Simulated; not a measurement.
**BaH2 (model cell, started as rutile): from the cell to its phonons**

Aim: the phonons of BaH2 (model cell, started as rutile) at a cell relaxed beforehand at this level.

Method: DFT PBEsol, scalar-relativistic, plane waves, PAW.

The structure was built from a prototype and need not be the compound's stable phase.

### Step 1. Starting point

Symmetry: P4_2/mnm, No. 136, tetragonal system. Conventional cell: a = 5.768 Å, b = 5.768 Å, c = 4.349 Å, α = 90.00°, β = 90.00°, γ = 90.00°. Ba has 6 H at 2.60 to 2.63 Å nearest. H has 3 Ba at 2.60 to 2.63 Å nearest. Farther neighbours are not listed.

### Step 2. The dispersion

The cell comes from relaxations at this level that are not shown. The mesh has a single point along some directions, so zone-edge points there are not solved. Linear response on a 1×1×2 q mesh gives force constants as far as a supercell of that size would.

input.yaml

```yaml
crystal:
  lattice:
    - [5.7680838201, 0.0, 0.0]
    - [0.0, 5.7680838201, 0.0]
    - [0.0, 0.0, 4.3488321063]
  atoms:
    - { symbol: Ba, position: [0.0, 0.0, 0.0] }
    - { symbol: Ba, position: [0.5, 0.5, 0.5] }
    - { symbol: H, position: [0.318651767, 0.318651767, 0.0] }
    - { symbol: H, position: [0.681348233, 0.681348233, 0.0] }
    - { symbol: H, position: [0.818651767, 0.181348233, 0.5] }
    - { symbol: H, position: [0.181348233, 0.818651767, 0.5] }
kpoints:
  mp_grid: { grid: [4, 4, 6] }
hamiltonian:
  xc: pbesol
scf:
  occupations: { method: fixed }
output:
  eigenvalues: true
phonons:
  method: dfpt
  dielectric: true
  rigid_motions: translations
  raman: true
  qmesh: [1, 1, 2]
  temperatures: { t_max: 1000, t_step: 50 }
  qpath:
    path:
      - [[0.0, 0.0, 0.0], [0.0, 0.5, 0.0], [0.5, 0.5, 0.0], [0.0, 0.0, 0.0], [0.0, 0.0, 0.5], [0.0, 0.5, 0.5], [0.5, 0.5, 0.5], [0.0, 0.0, 0.5]]
      - [[0.0, 0.5, 0.0], [0.0, 0.5, 0.5]]
      - [[0.5, 0.5, 0.0], [0.5, 0.5, 0.5]]
    npoints: 10
```

Run with:

```console
> dft run input.yaml --threads 8 --pin off --max-ram 14336MiB --backend cpu --events-out ev --progress --plain --runs-dir out
```

Numbers of over 12 decimals in the logs are rounded to 6 here.

What it wrote:

```text
Warning: phonons: the dynamical matrix that this run interpolates holds no multipole term above the dipole-dipole one, and a site of this crystal is no centre of inversion, so its interpolated transverse optical and acoustic branches and sound speeds can stay off near Gamma, and the density of states and the thermodynamics with them. What a run solves at a wave vector of phonons.qpoints, Gamma apart, where the deck admits one, is free of this, and under fd what a larger phonons.supercell samples
Engine: dft, aarch64-unknown-linux-gnu
Pseudopotentials: kind: paw
Pseudopotential: Ba, paw, valence charge 10, recommended cutoff 420 eV (normal), Ba.paw
Pseudopotential: H, paw, valence charge 1, recommended cutoff 420 eV (normal), H.paw
Functional definition: PBEsol
  exchange = pbesol_x
  correlation = pbesol_c
Crystal: 6 atoms, lattice volume = 144.689 Å³
Basis set: ecut = 420 eV, 2835 PW (Γ), exchange–correlation on 80×80×60 points (8 copies of the dense FFT grid, shifted against one another)
Bands: 18, of which v1, the nominal top of the filled ones, is band 12 counted from 1 (11 counted from 0)
Symmetry: 16 space group operations
k-points: 52 of 96 (irreducible under 1 space group operation, time reversal used)
Non-local potential: Ba, projectors of the file, l = 0: 3, l = 1: 2, l = 2: 2, l = 3: 2
Non-local potential: H, projectors of the file, l = 0: 2, l = 1: 1
PAW form: soft (Blöchl's): semilocal exchange-correlation on the pseudo side does not see the compensation charge
PAW frozen core: Ba, regenerated for the run's functional, and the local potential with it (the file was generated under x = pbe(κ = 0.804, μ = 0.219515), c = pbe(β = 0.066725))
PAW one-centre angular grid: Ba, 194 points (default); XC on 64 Gauss nodes
PAW one-centre angular grid: H, 110 points (default); XC on 64 Gauss nodes
Initial density: superposition of atomic densities (neutral atoms: chi_scale 0, normalization atom), corrected by the library's trained network
Initial wavefunctions: pseudopotential atomic-orbital guess
Functional: x = pbesol(κ = 0.804, μ = 0.123457), c = pbesol(β = 0.046)
SCF iter   1: F=—  HF=-11789.781606 eV  |F-HF|=—  |Δ(HF+E_count)|=         —  Δρ=3.68e-3  dr2=1.77e-2  ethr=1.77e-3  ⟨swp⟩=5.0  Hψ=4532  notcnv=0  defer=192
preconditioner: auto → Resta (q_TF=auto, 2.022 Å⁻¹)  ε∞=2.5  [insulator: Δε(μ)=1.592 eV  Ē_g=11.442 eV  n_scr=18 (ndim 8)  ℏωp=13.8 eV  f_vac=0.000  ε∞_Penn≈2.5]
SCF iter   2: F=—  HF=-11789.777428 eV  |F-HF|=—  |Δ(HF+E_count)|=   4.18e-3  Δρ=1.47e-3  dr2=3.17e-3  ethr=7.35e-5  ⟨swp⟩=2.8  Hψ=1874  notcnv=0  defer=208
SCF iter   3: F=—  HF=-11789.777201 eV  |F-HF|=—  |Δ(HF+E_count)|=   2.27e-4  Δρ=2.06e-4  dr2=1.16e-4  ethr=1.32e-5  ⟨swp⟩=2.2  Hψ=1173  notcnv=0  defer=208
SCF iter   4: F=—  HF=-11789.777283 eV  |F-HF|=—  |Δ(HF+E_count)|=   8.25e-5  Δρ=5.16e-5  dr2=4.20e-6  ethr=4.82e-7  ⟨swp⟩=2.4  Hψ=1392  notcnv=0  defer=206
SCF iter   5: F=—  HF=-11789.777287 eV  |F-HF|=—  |Δ(HF+E_count)|=   3.63e-6  Δρ=1.42e-5  dr2=3.57e-7  ethr=1.75e-8  ⟨swp⟩=3.0  Hψ=1494  notcnv=0  defer=125
SCF iter   6: F=—  HF=-11789.777288 eV  |F-HF|=—  |Δ(HF+E_count)|=   9.53e-7  Δρ=2.40e-6  dr2=1.22e-8  ethr=1.49e-9  ⟨swp⟩=2.9  Hψ=1348  notcnv=0  defer=116
SCF iter   7: F=—  HF=-11789.777288 eV  |F-HF|=—  |Δ(HF+E_count)|=   3.03e-8  Δρ=5.55e-7  dr2=3.81e-10  ethr=5.08e-11  ⟨swp⟩=2.7  Hψ=1309  notcnv=0  defer=116
SCF iter   8: F=-11789.777288 eV  HF=-11789.777288 eV  |F-HF|=5.46e-12  |Δ(HF+E_count)|=  7.11e-10  Δρ=7.99e-8  dr2=7.04e-12  ethr=1.00e-12  ⟨swp⟩=13.1  Hψ=7464  notcnv=0
SCF 1 converged in 8 iterations: F = -11789.777288 eV  dr2 = 7.04e-12
  greatest PAW one-centre occupation: 0.956 electrons in one spin orbital (limit 2), on the Ba atom at site 1 (counted from 0), in its partial waves of l = 0
DFPT response loops at Γ: preconditioner auto → Resta (q_TF=auto, 2.022 Å⁻¹)  ε∞=6.0 (no band partly filled); β = 1.00, the filter's whole step (`scf.mixing.beta` (0.50) is not read by the response loops at its default; to damp them type it under 1.00, their step now; it binds the ground state too); Broyden in place of MSR1
── the response to a field inside a basis, on 6×6×8 k-points: an SCF that follows is theirs, and a resumed run solves both again ──
Bands: 13, of which v1, the nominal top of the filled ones, is band 12 counted from 1 (11 counted from 0)
k-points: 24 of 288
Initial density: handed on by an earlier stage of this run
Initial wavefunctions: pseudopotential atomic-orbital guess (no wavefunctions were taken with the density)
Eigensolver: Dense (24 Hₖ)
SCF iter   1: F=—  HF=-11789.775867 eV  |F-HF|=—  |Δ(HF+E_count)|=         —  Δρ=1.47e-4  dr2=7.45e-6  ethr=1.00e-1
preconditioner: auto → Resta (q_TF=auto, 2.022 Å⁻¹)  ε∞=2.9  [insulator: Δε(μ)=1.894 eV  Ē_g=10.034 eV  n_scr=18 (ndim 8)  ℏωp=13.8 eV  f_vac=0.000  ε∞_Penn≈2.9]
SCF iter   2: F=—  HF=-11789.775872 eV  |F-HF|=—  |Δ(HF+E_count)|=   4.81e-6  Δρ=7.43e-5  dr2=1.86e-6  ethr=3.10e-8
SCF iter   3: F=—  HF=-11789.775875 eV  |F-HF|=—  |Δ(HF+E_count)|=   2.25e-6  Δρ=6.51e-6  dr2=4.37e-8  ethr=7.77e-9
SCF iter   4: F=—  HF=-11789.775875 eV  |F-HF|=—  |Δ(HF+E_count)|=   3.79e-8  Δρ=7.32e-7  dr2=1.15e-9  ethr=1.82e-10
[...]
optical modes at Γ without the LO–TO term, one row a degenerate level:
      ω (cm⁻¹)  modes    IR ((D/Å)²/amu)  static Raman (Å⁴/amu)  depolarisation
       -187.34      2            75.3249                 0.0000               —
       -140.86      1             0.0000                 6.4786           0.750
         60.85      1             0.0000                 0.0000               —
        115.21      2             9.2918                 0.0000               —
        518.37      1             0.0000                 0.0000               —
        617.61      1           134.2986                 0.0000               —
        673.55      1             0.0000                 0.0000               —
        762.53      2           131.2055                 0.0000               —
        781.97      2             0.0000               237.2996           0.750
        924.62      1             0.0000               167.7458           0.692
       1028.88      1             0.0000                95.2912           0.750
  optical modes at Γ + LO–TO along q̂ = [1.0000, 0.0000, 0.0000]:
      ω (cm⁻¹)  modes    IR ((D/Å)²/amu)  static Raman (Å⁴/amu)  depolarisation
       -187.34      1            37.6624                 0.0000               —
       -140.86      1             0.0000                 6.4786           0.750
         60.85      1             0.0000                 0.0000               —
         73.08      1             0.5534                 0.0000               —
        115.21      1             4.6459                 0.0000               —
        298.26      1            15.2236                 0.0000               —
        518.37      1             0.0000                 0.0000               —
        617.61      1           134.2986                 0.0000               —
        673.55      1             0.0000                 0.0000               —
        762.53      1            65.6028                 0.0000               —
        781.97      2             0.0000               237.2996           0.750
        924.62      1             0.0000               167.7458           0.692
        964.84      1            92.1341                 0.0000               —
       1028.88      1             0.0000                95.2912           0.750
  optical modes at Γ + LO–TO along q̂ = [0.0000, 1.0000, 0.0000]:
      ω (cm⁻¹)  modes    IR ((D/Å)²/amu)  static Raman (Å⁴/amu)  depolarisation
       -187.34      1            37.6624                 0.0000               —
       -140.86      1             0.0000                 6.4786           0.750
         60.85      1             0.0000                 0.0000               —
         73.08      1             0.5534                 0.0000               —
        115.21      1             4.6459                 0.0000               —
        298.26      1            15.2236                 0.0000               —
        518.37      1             0.0000                 0.0000               —
        617.61      1           134.2986                 0.0000               —
        673.55      1             0.0000                 0.0000               —
        762.53      1            65.6028                 0.0000               —
        781.97      2             0.0000               237.2996           0.750
        924.62      1             0.0000               167.7458           0.692
        964.84      1            92.1341                 0.0000               —
       1028.88      1             0.0000                95.2912           0.750
  optical modes at Γ + LO–TO along q̂ = [0.0000, 0.0000, 1.0000]:
      ω (cm⁻¹)  modes    IR ((D/Å)²/amu)  static Raman (Å⁴/amu)  depolarisation
       -187.34      2            75.3249                 0.0000               —
       -140.86      1             0.0000                 6.4786           0.750
         60.85      1             0.0000                 0.0000               —
        115.21      2             9.2918                 0.0000               —
        518.37      1             0.0000                 0.0000               —
        673.55      1             0.0000                 0.0000               —
        762.53      2           131.2055                 0.0000               —
        781.97      2             0.0000               237.2996           0.750
        924.62      1             0.0000               167.7458           0.692
        957.12      1           134.2986                 0.0000               —
       1028.88      1             0.0000                95.2912           0.750
--- Phonons (arbitrary-q DFPT): 2 irreducible q on the 1×1×2 mesh ---
  q = [0.0000, 0.0000, 0.0000] (star 1, of the zone-centre solve; hermiticity 1.63e-7, symmetrization 6.22e-8): -187.34 -187.34 -140.86 -0.00 -0.00 0.00 60.85 115.21 115.21 518.37 617.61 673.55 762.53 762.53 781.97 781.97 924.62 1028.88
  q = [0.0000, 0.0000, -0.5000] (star 1, 4 solved perturbations in 136 linear systems a pass and spin channel, the states on 40 of 96 k-point pairs; hermiticity 4.53e-8, symmetrization 3.13e-14): -101.51 -101.51 61.73 61.73 112.88 112.88 174.93 174.93 275.92 275.92 689.99 689.99 807.14 807.14 856.56 856.56 957.58 957.58
  sum rule: each row above includes the acoustic sum rule's correction from the zone centre's row sums; it moved no ω² by more than (0.91 cm⁻¹)²
  mesh force constants: q→R imaginary residual 0.00e0; ASR residual 6.312e-5 → 0.000e0 eV/Å²; symmetrization residual 1.554e-15 eV/Å²
  interpolated dispersion: 94 rows × 18 modes
  density of states and harmonic sums: on the 11×11×14 q-mesh, interpolated from the force constants of a 1×1×2 supercell (with the dipole–dipole term)
  largest difference from the sums on the solved wave vectors: F 5.11e-1 eV, S 7.14e-4 and C_V 1.97e-4 eV/K
  zero-point energy: 0.481672 eV/cell   skipped modes (ω ≤ 0): 295, of them read as no rigid motion or as one in doubt: 292 (1.683e0 modes/cell left out, lowest -199.77 cm⁻¹)   left out of the sums: 9.36e-2 of the cell's modes: C_V's classical limit lies that fraction below 3 k_B per atom; for a crystal, a wire or a layer, F and S can be off by more, and a phonons.interpolated_qmesh denser along its periods is the remedy for the sampling
[key lines of the parts left out:]
SCF converged after 8 iterations
Free energy (F): -11789.777288 eV
Fermi energy:    3.038740 eV
```

It took 64 s on 8 threads of Arm Neoverse V2, shared host; peak memory 2 GiB.

In the SCF lines HF is the Harris–Foulkes energy and dr2 the Hartree energy of the density residual, in eV; the loop may stop once dr2 is under the threshold and the program's other checks hold. Hψ counts applications of the Hamiltonian.

Numbers from this step:

| Item | Value |
| --- | --- |
| gap on the k-mesh | 1.655 eV |
| volume per atom | 24.11 Å³ |
| sum-rule residual before enforcement | 6.31e-5 eV/Å² |
| miss of the charge sum rule | 2.28e-4 e |
| estimated error of the dielectric tensor | 0.01087 |
| estimated error of the Born charges | 0.01079 e |
| point group | 4/mmm |
| highest optical mode at the zone centre (no LO-TO term) | 1029 cm⁻¹ |
| lowest optical zone-centre mode | -187.3 cm⁻¹ |
| mean high-frequency dielectric constant | 3.512 |
| largest Born charge (third of the trace) | 2.218 e |
| top of the zone-centre spectrum with the field | 1029 cm⁻¹ |
| lowest mode on the q mesh (acoustic modes at Γ apart) | -187.3 cm⁻¹ |
| highest frequency at a solved wavevector (no LO-TO term at Γ) | 1029 cm⁻¹ |

Optical modes at the zone centre, without and with the macroscopic field of the longitudinal modes; each column is sorted by frequency, so a row need not hold one and the same mode. Modes with and without the field, by row:

| rank among optical modes | no field (cm⁻¹) | q along (1, 0, 0) (cm⁻¹) | q along (0, 0, 1) (cm⁻¹) |
| --- | --- | --- | --- |
| 1 | -187.3 | -187.3 | -187.3 |
| 2 | -187.3 | -140.9 | -187.3 |
| 3 | -140.9 | 60.9 | -140.9 |
| 4 | 60.9 | 73.1 | 60.9 |
| 5 | 115.2 | 115.2 | 115.2 |
| 6 | 115.2 | 298.3 | 115.2 |
| 7 | 518.4 | 518.4 | 518.4 |
| 8 | 617.6 | 617.6 | 673.5 |
| 9 | 673.5 | 673.5 | 762.5 |
| 10 | 762.5 | 762.5 | 762.5 |
| 11 | 762.5 | 782 | 782 |
| 12 | 782 | 782 | 782 |
| 13 | 782 | 924.6 | 924.6 |
| 14 | 924.6 | 964.8 | 957.1 |
| 15 | 1029 | 1029 | 1029 |

Born charge (rows field, columns displacement) (e), principal values of the symmetric part by kind of site:

| atom | atoms with these values | low | middle | high | mean |
| --- | --- | --- | --- | --- | --- |
| Ba1 | 2 | 2.10 | 2.15 | 2.40 | 2.22 |
| H3 | 4 | -1.25 | -1.20 | -0.88 | -1.11 |

In full for Ba1:

```
2.12 0.03 0.00
0.03 2.12 0.00
0.00 0.00 2.40
```

High-frequency dielectric tensor:

```
3.42 0.00 0.00
0.00 3.42 0.00
0.00 0.00 3.70
```

Transverse modes; imaginary modes are left out. Infrared lines, with heights relative to the strongest:

| position (cm⁻¹) | label | relative intensity |
| --- | --- | --- |
| 61 | B1u | 0.0 |
| 115 | Eu | 6.9 |
| 518 | A2g | 0.0 |
| 618 | A2u | 100 |
| 674 | B1u | 0.0 |
| 762 | Eu | 98 |
| 782 | Eg | 0.0 |
| 925 | A1g | 0.0 |
| 1029 | B2g | 0.0 |

Activity x (w_L - w)^4 (n + 1)/w, 532 nm, 300 K; imaginary modes are left out; the tensors are static ones, while 532 nm light lies above the computed direct gap, where resonance would change the heights; modes without the macroscopic field alone. Lines of the Raman spectrum (strongest = 100):

| position (cm⁻¹) | label | relative intensity |
| --- | --- | --- |
| 61 | B1u | 0.0 |
| 115 | Eu | 0.0 |
| 518 | A2g | 0.0 |
| 618 | A2u | 0.0 |
| 674 | B1u | 0.0 |
| 762 | Eu | 0.0 |
| 782 | Eg | 100 |
| 925 | A1g | 57 |
| 1029 | B2g | 28 |

Frequencies (cm⁻¹) solved at each irreducible wavevector; negative means imaginary. Frequencies by wavevector, by row:

| q in reciprocal lattice units | star | mode 1 | mode 2 | mode 3 | mode 4 | mode 16 | mode 17 | mode 18 |
| --- | --- | --- | --- | --- | --- | --- | --- | --- |
| 0 0 0 | 1 | -187.3 | -187.3 | -140.9 | 0 | 782 | 924.6 | 1029 |
| 0 0 -0.5 | 1 | -101.5 | -101.5 | 61.7 | 61.7 | 856.6 | 957.6 | 957.6 |

Symmetry leaves 2 wavevectors to solve. The lowest mode among them, the acoustic zeros apart, lies at Γ and is imaginary, 187.3i cm⁻¹, so the energy falls along it.

The log warns of the k mesh: “the force constants stand on the 4×4×6 k-mesh, whose period is 13.55 times the interband length at k = (0.0000, 0.0000, 0.0000), direct gap 1.655 eV, under 14: take them and everything formed from them as unconverged”.

### Step 3. Outcome

- space group (within 0.01 Å): P4_2/mnm
- volume per atom: 24.1 Å³
- gap on the k-mesh: 1.66 eV
- highest optical mode at the zone centre (no LO-TO term): 1029 cm⁻¹
- top of the zone-centre spectrum with the field: 1029 cm⁻¹
- lowest optical zone-centre mode: -187 cm⁻¹
- mean high-frequency dielectric constant: 3.51
- largest Born charge (third of the trace): 2.22 e
- lowest mode on the q mesh (acoustic modes at Γ apart): -187 cm⁻¹
- imaginary modes on the 1×1×2 q mesh: yes

**Reading.** Modes are clearly imaginary (beyond 10i cm⁻¹) at 2 of the 2 irreducible wavevectors, most at Γ (187.3i cm⁻¹), so this structure is not a minimum of the energy. Without the field, the optical modes at Γ span -187 to 1029 cm⁻¹ (negative means imaginary). The macroscopic field leaves the top of the zone-centre spectrum where it is. Among the real modes, the strongest infrared line is at 618 cm⁻¹. Averaged over orientations, the strongest Raman line at 532 nm and 300 K is at 782 cm⁻¹. The tensors are the static, non-resonant ones, while 532 nm light (2.33 eV) lies above the computed gap. With the field response the log warns that the k mesh is coarse for the force constants too, so the frequencies may not be converged. The q mesh is too sparse to interpolate, so only the solved wavevectors are given. The program warns that the interpolation holds no quadrupole term, so branches close to Γ can be off in this crystal. Spin-orbit coupling is left out, which can matter for the heavy elements here. The starting cell was built on a prototype and not taken from a measurement, so the phase need not exist. These are harmonic frequencies at zero temperature: anharmonic shifts, linewidths and thermal expansion are left out.

[Logs are printed without paths, hosts, clocks, repeated set-up lines and the standing remarks that a program may print on its own settings, such as how far it seeks lower states.]

[Hosts, paths, dates, database ids (printed as entryN), source tags and the programs' standing remarks are cut or masked in the printed files.]
